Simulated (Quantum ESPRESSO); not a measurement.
# BaTiO3 (Pm-3m): zone-centre phonons, part 2 of 3

Aim: the zone-centre modes of BaTiO3 (Pm-3m).

Quantum ESPRESSO 7.5; DFT LDA, scalar-relativistic, plane waves, PseudoDojo norm-conserving pseudopotentials.

So far. Step 2 (A first look): A gap of 1.7 eV opens on this mesh, so the crystal is taken as an insulator; the start stands at -8.9 GPa. Step 4 (Ground state): The cell stands at -0.0030 GPa, close enough for phonons. The relaxed cell has a = 3.938 Å (conventional setting).

## Step 5: Zone-centre response

At q = 0 one unit cell holds all displacements; symmetry groups them into irreducible representations that are solved one by one. The response to a field gives ε∞ and the Born charges, which polar modes need.

Input file ph.in:

```
phonons
&INPUTPH
  prefix = 'x'
  outdir = './tmp'
  fildyn = 'g.dyn'
  tr2_ph = 1.0d-18
  epsil  = .true.
/
0.000000000000 0.000000000000 0.000000000000
```

Launch:

```console
$ OMP_NUM_THREADS=1 mpirun -n 4 ph.x -nk 4 -in ph.in > ph.out
```

Log:

```text
[banners, grids, parts of the stress and lines that vanish by symmetry left out]
[banner, memory and clock lines left out]
Program PHONON v.7.5

     ./tmp/x.save/

     IMPORTANT: XC functional enforced from input :
     Exchange-correlation= PW
                           (   1   4   0   0   0   0   0)
     Any further DFT definition will be discarded
     Please, verify this is what you really want

     G-vector sticks info

     Reading collected, re-writing distributed wavefunctions in ./tmp/

     Number and degeneracy of irreps per q-point
       N         xq(1)         xq(2)         xq(3)   N irreps
       1   0.000000000   0.000000000   0.000000000       5
        3   3   3   3   3

     Calculation of q =    0.0000000   0.0000000   0.0000000

     phonons

     bravais-lattice index     =            0
     lattice parameter (alat)  =       7.4414  a.u.
     unit-cell volume          =     412.0650 (a.u.)^3
     number of atoms/cell      =            5
     number of atomic types    =            3
     kinetic-energy cut-off    =      92.0000  Ry
     charge density cut-off    =     368.0000  Ry
     convergence threshold     =      1.0E-18
     beta                      =       0.7000
     number of iterations used =            4
     Exchange-correlation= PW
                           (   1   4   0   0   0   0   0)

     celldm(1)=    7.44141  celldm(2)=    0.00000  celldm(3)=    0.00000
     celldm(4)=    0.00000  celldm(5)=    0.00000  celldm(6)=    0.00000

     crystal axes: (cart. coord. in units of alat)
               a(1) = (  1.0000  0.0000  0.0000 )
               a(2) = (  0.0000  1.0000  0.0000 )
               a(3) = (  0.0000  0.0000  1.0000 )

     reciprocal axes: (cart. coord. in units 2 pi/alat)
               b(1) = (  1.0000  0.0000  0.0000 )
               b(2) = (  0.0000  1.0000  0.0000 )
               b(3) = (  0.0000  0.0000  1.0000 )

     Atoms inside the unit cell:

     Cartesian axes

     site n.  atom      mass           positions (alat units)
        1  Ba    137.3270   tau(    1) = (    0.50000    0.50000    0.50000  )
        2  Ti     47.8670   tau(    2) = (    0.00000    0.00000    0.00000  )
        3  O      15.9990   tau(    3) = (    0.50000    0.00000    0.00000  )
        4  O      15.9990   tau(    4) = (    0.00000    0.50000    0.00000  )
        5  O      15.9990   tau(    5) = (    0.00000    0.00000    0.50000  )

     Computing dynamical matrix for
                    q = (   0.0000000   0.0000000   0.0000000 )

     49 Sym.Ops. (with q -> -q+G )

     G cutoff =  516.1769  (  49173 G-vectors)     FFT grid: ( 45, 45, 45)
     number of k points=    35
                       cart. coord. in units 2pi/alat
        k(    1) = (   0.0000000   0.0000000   0.0000000), wk =   0.0039062
        k(    2) = (   0.0000000   0.0000000   0.1250000), wk =   0.0234375
        k(    3) = (   0.0000000   0.0000000   0.2500000), wk =   0.0234375
        [... further k-points left out ...]

     PseudoPot. # 1 for Ba read from file:
     ./pseudo/Ba.upf
     Pseudo is Norm-conserving + core correction, Zval = 10.0

     PseudoPot. # 2 for Ti read from file:
     ./pseudo/Ti.upf
     Pseudo is Norm-conserving + core correction, Zval = 12.0

     PseudoPot. # 3 for O  read from file:
     ./pseudo/O.upf
     Pseudo is Norm-conserving + core correction, Zval =  6.0

     Mode symmetry, O_h (m-3m)  point group:

     Electric field:
     Dielectric constant
     Born effective charges as d Force / d E

     Atomic displacements:
     There are    5 irreducible representations

     Representation     1      3 modes -  To be done

     Representation     2      3 modes -  To be done

     Representation     3      3 modes -  To be done

     Representation     4      3 modes -  To be done

     Representation     5      3 modes -  To be done

     Alpha used in Ewald sum =   2.8000

     Electric Fields Calculation

      iter #   1   av.it.:   9.5
      thresh= 1.000E-02 alpha_mix =  0.700 |ddv_scf|^2 =  4.516E-08

      [... iterations left out ...]
      iter #   9   av.it.:  17.3
      thresh= 1.550E-10 alpha_mix =  0.700 |ddv_scf|^2 =  1.860E-19

     End of electric fields calculation

          Dielectric constant in cartesian axis

          (       6.654854156       0.000000000       0.000000000 )
          (       0.000000000       6.654854156       0.000000000 )
          (       0.000000000       0.000000000       6.654854156 )

          Effective charges (d Force / dE) in cartesian axis without acoustic sum rule applied (asr)

           atom    1  Ba    Mean Z*:        2.76517
      Ex  (        2.76517        0.00000        0.00000 )
      Ey  (        0.00000        2.76517        0.00000 )
      Ez  (        0.00000        0.00000        2.76517 )
           atom    2  Ti    Mean Z*:        7.33080
      Ex  (        7.33080        0.00000        0.00000 )
      Ey  (        0.00000        7.33080        0.00000 )
      Ez  (        0.00000        0.00000        7.33080 )
           atom    3  O     Mean Z*:       -3.36590
      Ex  (       -5.76414        0.00000        0.00000 )
      Ey  (        0.00000       -2.16678        0.00000 )
      Ez  (        0.00000        0.00000       -2.16678 )
           atom    4  O     Mean Z*:       -3.36590
      Ex  (       -2.16678        0.00000        0.00000 )
      Ey  (        0.00000       -5.76414        0.00000 )
      Ez  (        0.00000        0.00000       -2.16678 )
           atom    5  O     Mean Z*:       -3.36590
      Ex  (       -2.16678        0.00000        0.00000 )
      Ey  (        0.00000       -2.16678        0.00000 )
      Ez  (        0.00000        0.00000       -5.76414 )

          Effective charges Sum: Mean:       -0.00173
             -0.00173        0.00000        0.00000
              0.00000       -0.00173        0.00000
              0.00000        0.00000       -0.00173

          Effective charges (d Force / dE) in cartesian axis with asr applied:
           atom    1  Ba    Mean Z*:        2.76552
      E*x (        2.76552        0.00000        0.00000 )
      E*y (        0.00000        2.76552        0.00000 )
      E*z (        0.00000        0.00000        2.76552 )
           atom    2  Ti    Mean Z*:        7.33114
      E*x (        7.33114        0.00000        0.00000 )
      E*y (        0.00000        7.33114        0.00000 )
      E*z (        0.00000        0.00000        7.33114 )
           atom    3  O     Mean Z*:       -3.36555
      E*x (       -5.76379        0.00000        0.00000 )
      E*y (        0.00000       -2.16643        0.00000 )
      E*z (        0.00000        0.00000       -2.16643 )
           atom    4  O     Mean Z*:       -3.36555
      E*x (       -2.16643        0.00000        0.00000 )
      E*y (        0.00000       -5.76379        0.00000 )
      E*z (        0.00000        0.00000       -2.16643 )
           atom    5  O     Mean Z*:       -3.36555
      E*x (       -2.16643        0.00000        0.00000 )
      E*y (        0.00000       -2.16643        0.00000 )
      E*z (        0.00000        0.00000       -5.76379 )

     Representation #   1 modes #   1   2   3

     Self-consistent Calculation

      iter #   1   av.it.:   9.4
      thresh= 1.000E-02 alpha_mix =  0.700 |ddv_scf|^2 =  6.247E-07

      [... iterations left out ...]
      iter #   9   av.it.:  18.4
      thresh= 1.649E-10 alpha_mix =  0.700 |ddv_scf|^2 =  1.154E-19

     End of self-consistent calculation

     Convergence has been achieved

     Representation #   2 modes #   4   5   6

     Self-consistent Calculation

      iter #   1   av.it.:  10.2
      thresh= 1.000E-02 alpha_mix =  0.700 |ddv_scf|^2 =  2.002E-06

      [... iterations left out ...]
      iter #   9   av.it.:  17.0
      thresh= 5.353E-10 alpha_mix =  0.700 |ddv_scf|^2 =  1.404E-19

     End of self-consistent calculation

     Convergence has been achieved

     Representation #   3 modes #   7   8   9

     Self-consistent Calculation

      iter #   1   av.it.:   7.7
      thresh= 1.000E-02 alpha_mix =  0.700 |ddv_scf|^2 =  2.943E-07

      [... iterations left out ...]
      iter #   9   av.it.:  16.8
      thresh= 1.712E-10 alpha_mix =  0.700 |ddv_scf|^2 =  4.055E-20

     End of self-consistent calculation

     Convergence has been achieved

     Representation #   4 modes #  10  11  12

     Self-consistent Calculation

      iter #   1   av.it.:   9.2
      thresh= 1.000E-02 alpha_mix =  0.700 |ddv_scf|^2 =  6.940E-07

      [... iterations left out ...]
      iter #   9   av.it.:  18.1
      thresh= 1.168E-10 alpha_mix =  0.700 |ddv_scf|^2 =  6.251E-20

     End of self-consistent calculation

     Convergence has been achieved

     Representation #   5 modes #  13  14  15

     Self-consistent Calculation

      iter #   1   av.it.:   9.1
      thresh= 1.000E-02 alpha_mix =  0.700 |ddv_scf|^2 =  2.403E-07

      [... iterations left out ...]
      iter #   7   av.it.:  18.3
      thresh= 2.130E-10 alpha_mix =  0.700 |ddv_scf|^2 =  8.471E-20

     End of self-consistent calculation

     Convergence has been achieved

     Number of q in the star =    1
     List of q in the star:
          1   0.000000000   0.000000000   0.000000000

          Dielectric constant in cartesian axis

          (       6.654854156       0.000000000       0.000000000 )
          (       0.000000000       6.654854156       0.000000000 )
          (       0.000000000       0.000000000       6.654854156 )

          Effective charges (d Force / dE) in cartesian axis without acoustic sum rule applied (asr)

           atom    1  Ba    Mean Z*:        2.76517
      Ex  (        2.76517        0.00000        0.00000 )
      Ey  (        0.00000        2.76517        0.00000 )
      Ez  (        0.00000        0.00000        2.76517 )
           atom    2  Ti    Mean Z*:        7.33080
      Ex  (        7.33080        0.00000        0.00000 )
      Ey  (        0.00000        7.33080        0.00000 )
      Ez  (        0.00000        0.00000        7.33080 )
           atom    3  O     Mean Z*:       -3.36590
      Ex  (       -5.76414        0.00000        0.00000 )
      Ey  (        0.00000       -2.16678        0.00000 )
      Ez  (        0.00000        0.00000       -2.16678 )
           atom    4  O     Mean Z*:       -3.36590
      Ex  (       -2.16678        0.00000        0.00000 )
      Ey  (        0.00000       -5.76414        0.00000 )
      Ez  (        0.00000        0.00000       -2.16678 )
           atom    5  O     Mean Z*:       -3.36590
      Ex  (       -2.16678        0.00000        0.00000 )
      Ey  (        0.00000       -2.16678        0.00000 )
      Ez  (        0.00000        0.00000       -5.76414 )

          Effective charges Sum: Mean:       -0.00173
             -0.00173        0.00000        0.00000
              0.00000       -0.00173        0.00000
              0.00000        0.00000       -0.00173

          Effective charges (d Force / dE) in cartesian axis with asr applied:
           atom    1  Ba    Mean Z*:        2.76552
      E*x (        2.76552        0.00000        0.00000 )
      E*y (        0.00000        2.76552        0.00000 )
      E*z (        0.00000        0.00000        2.76552 )
           atom    2  Ti    Mean Z*:        7.33114
      E*x (        7.33114        0.00000        0.00000 )
      E*y (        0.00000        7.33114        0.00000 )
      E*z (        0.00000        0.00000        7.33114 )
           atom    3  O     Mean Z*:       -3.36555
      E*x (       -5.76379        0.00000        0.00000 )
      E*y (        0.00000       -2.16643        0.00000 )
      E*z (        0.00000        0.00000       -2.16643 )
           atom    4  O     Mean Z*:       -3.36555
      E*x (       -2.16643        0.00000        0.00000 )
      E*y (        0.00000       -5.76379        0.00000 )
      E*z (        0.00000        0.00000       -2.16643 )
           atom    5  O     Mean Z*:       -3.36555
      E*x (       -2.16643        0.00000        0.00000 )
      E*y (        0.00000       -2.16643        0.00000 )
      E*z (        0.00000        0.00000       -5.76379 )

     Diagonalizing the dynamical matrix

     q = (    0.000000000   0.000000000   0.000000000 )

 **************************************************************************
     freq (    1) =      -4.580782 [THz] =    -152.798427 [cm-1]
     freq (    2) =      -4.580782 [THz] =    -152.798427 [cm-1]
     freq (    3) =      -4.580782 [THz] =    -152.798427 [cm-1]
     freq (    4) =      -0.013771 [THz] =      -0.459343 [cm-1]
     freq (    5) =      -0.013771 [THz] =      -0.459343 [cm-1]
     freq (    6) =      -0.013771 [THz] =      -0.459343 [cm-1]
     freq (    7) =       5.507915 [THz] =     183.724252 [cm-1]
     freq (    8) =       5.507915 [THz] =     183.724252 [cm-1]
     freq (    9) =       5.507915 [THz] =     183.724252 [cm-1]
     freq (   10) =       8.653029 [THz] =     288.633966 [cm-1]
     freq (   11) =       8.653029 [THz] =     288.633966 [cm-1]
     freq (   12) =       8.653029 [THz] =     288.633966 [cm-1]
     freq (   13) =      14.397643 [THz] =     480.253676 [cm-1]
     freq (   14) =      14.397643 [THz] =     480.253676 [cm-1]
     freq (   15) =      14.397643 [THz] =     480.253676 [cm-1]
 **************************************************************************

     Mode symmetry, O_h (m-3m)  point group:

     freq (   1-   3) =       -152.8  [cm-1]   --> T_1u G_15  G_4- I
     freq (   4-   6) =         -0.5  [cm-1]   --> T_1u G_15  G_4- I
     freq (   7-   9) =        183.7  [cm-1]   --> T_1u G_15  G_4- I
     freq (  10-  12) =        288.6  [cm-1]   --> T_2u G_25  G_5-
     freq (  13-  15) =        480.3  [cm-1]   --> T_1u G_15  G_4- I
```

It took 23 min on 4 MPI ranks of Arm Neoverse V1, shared host; 1.5 h of CPU time.

Numbers from this step:

```yaml
miss_of_the_charge_sum_rule: 0.001730 e
largest_acoustic_frequency_at_the_zone_centre_before_the_sum_rule: -0.46 cm⁻¹
highest_optical_zone_centre_mode_no_lo_to_term: 480.2 cm⁻¹
lowest_optical_zone_centre_mode: -152.8 cm⁻¹
mean_high_frequency_dielectric_constant: 6.655
largest_born_charge_in_size_third_of_the_trace: 7.331 e
```

Born charge (rows field, columns displacement), before the sum rule (e), principal values of the symmetric part by kind of site:

| atom | atoms with these values | low | middle | high | mean |
| --- | --- | --- | --- | --- | --- |
| Ba1 | 1 | 2.77 | 2.77 | 2.77 | 2.77 |
| Ti2 | 1 | 7.33 | 7.33 | 7.33 | 7.33 |
| O3 | 3 | -5.76 | -2.17 | -2.17 | -3.37 |

In full for Ba1:

```
2.77 0.00 0.00
0.00 2.77 0.00
0.00 0.00 2.77
```

High-frequency dielectric tensor:

```
6.65 0.00 0.00
0.00 6.65 0.00
0.00 0.00 6.65
```

The acoustic modes at Γ come out as far as 0.5 cm⁻¹ from zero, where they should vanish, a small numerical error; the Born charges miss their sum rule by 0.0017 e, which is good. The lowest optical mode is imaginary, 153i cm⁻¹, an instability at this level and on this k mesh.

## Step 6: Modes with the sum rule

A rigid shift of the crystal must cost nothing, but grids and finite bases break this; the acoustic sum rule is imposed before the matrix is diagonalised again. With Born charges the intensities follow; a static dielectric tensor has no meaning with imaginary modes.

Input file dynmat.in:

```
&INPUT
  fildyn = 'g.dyn'
  asr    = 'simple'
  fileig = 'dynmat.eig'
  lperm  = .true.
/
```

Launch:

```console
$ dynmat.x -in dynmat.in > dynmat.out
```

Log:

```text
[banner, memory and clock lines left out]
Program DYNMAT v.7.5

     Reading Dynamical Matrix from file g.dyn
     ...Force constants read
     ...epsilon and Z* read
     A direction for q was not specified:TO-LO splitting will be absent

     Polarizability (A^3 units)
     multiply by 0.346626 for Clausius-Mossotti correction
        27.477721    0.000000    0.000000
         0.000000   27.477721    0.000000
         0.000000    0.000000   27.477721

     IR activities are in (D/A)^2/amu units

# mode   [cm-1]    [THz]      IR
    1   -152.83   -4.5818   82.9866
    2   -152.83   -4.5818   82.9866
    3   -152.83   -4.5818   82.9866
    4     -0.00   -0.0000    0.0000
    5     -0.00   -0.0000    0.0000
    6      0.00    0.0000    0.0000
    7    183.73    5.5080    2.1403
    8    183.73    5.5080    2.1403
    9    183.73    5.5080    2.1403
   10    288.69    8.6547    0.0000
   11    288.69    8.6547    0.0000
   12    288.69    8.6547    0.0000
   13    480.24   14.3972    3.5050
   14    480.24   14.3972    3.5050
   15    480.24   14.3972    3.5050

Electronic dielectric permittivity tensor (relative, adimensional)
         6.654854    0.000000    0.000000
         0.000000    6.654854    0.000000
         0.000000    0.000000    6.654854

 ... with zone-center polar mode contributions
         9.400379   -0.000000    0.000000
        -0.000000    9.400379   -0.000000
         0.000000   -0.000000    9.400379

[end of the log left out, with the tail of the file of modes that dynmat.x writes under the same name]
```

Wall time 0.46 s (1 thread).

Unit eigenvectors of the mass-weighted matrix after the sum rule; no LO-TO term. Modes at Γ, with each element's share of the kinetic energy (negative means imaginary):

| mode | frequency (cm⁻¹) | Ba % | Ti % | O % |
| --- | --- | --- | --- | --- |
| 1 | -152.8 | 0 | 46 | 54 |
| 2 | -152.8 | 0 | 46 | 54 |
| 3 | -152.8 | 0 | 46 | 54 |
| 4 | 0.0 | 59 | 21 | 21 |
| 5 | 0.0 | 59 | 21 | 21 |
| 6 | 0.0 | 59 | 21 | 21 |
| 7 | 183.7 | 41 | 31 | 28 |
| 8 | 183.7 | 41 | 31 | 28 |
| 9 | 183.7 | 41 | 31 | 28 |
| 10 | 288.7 | 0 | 0 | 100 |
| 11 | 288.7 | 0 | 0 | 100 |
| 12 | 288.7 | 0 | 0 | 100 |
| 13 | 480.2 | 0 | 2 | 98 |
| 14 | 480.2 | 0 | 2 | 98 |
| 15 | 480.2 | 0 | 2 | 98 |

Displacements in mode 2 (-152.8 cm⁻¹), the largest set to 1:
```
Ba1  0.00  0.00  0.01
Ti2 -0.09 -0.17  0.70
O3   0.13  0.14 -0.59
O4   0.08  0.24 -0.59
O5   0.08  0.14 -1.00
```

Displacements in mode 13 (480.2 cm⁻¹), the largest set to 1:
```
Ba1  0.00 -0.01  0.00
Ti2  0.00  0.11  0.00
O3  -0.04 -0.65  0.00
O4   0.03  1.00  0.00
O5   0.03 -0.65  0.00
```

Degenerate modes summed, no LO-TO term; imaginary modes left out. Lines of the infrared spectrum (strongest = 100):

| position (cm⁻¹) | lines merged | IR intensity, relative |
| --- | --- | --- |
| 184 | 3 | 61 |
| 289 | 3 | 0.0 |
| 480 | 3 | 100 |

The rule moves no optical mode by more than 0.1 cm⁻¹.

(Continued in part 3 of 3.)

[Host names and launcher messages were left out of these logs when they were recorded.]

[Logs are printed without paths, hosts, clocks, repeated set-up lines and the standing remarks that a program may print on its own settings, such as how far it seeks lower states.]

[Hosts, paths, dates, database ids (printed as entryN), source tags and the programs' standing remarks are cut or masked in the printed files.]
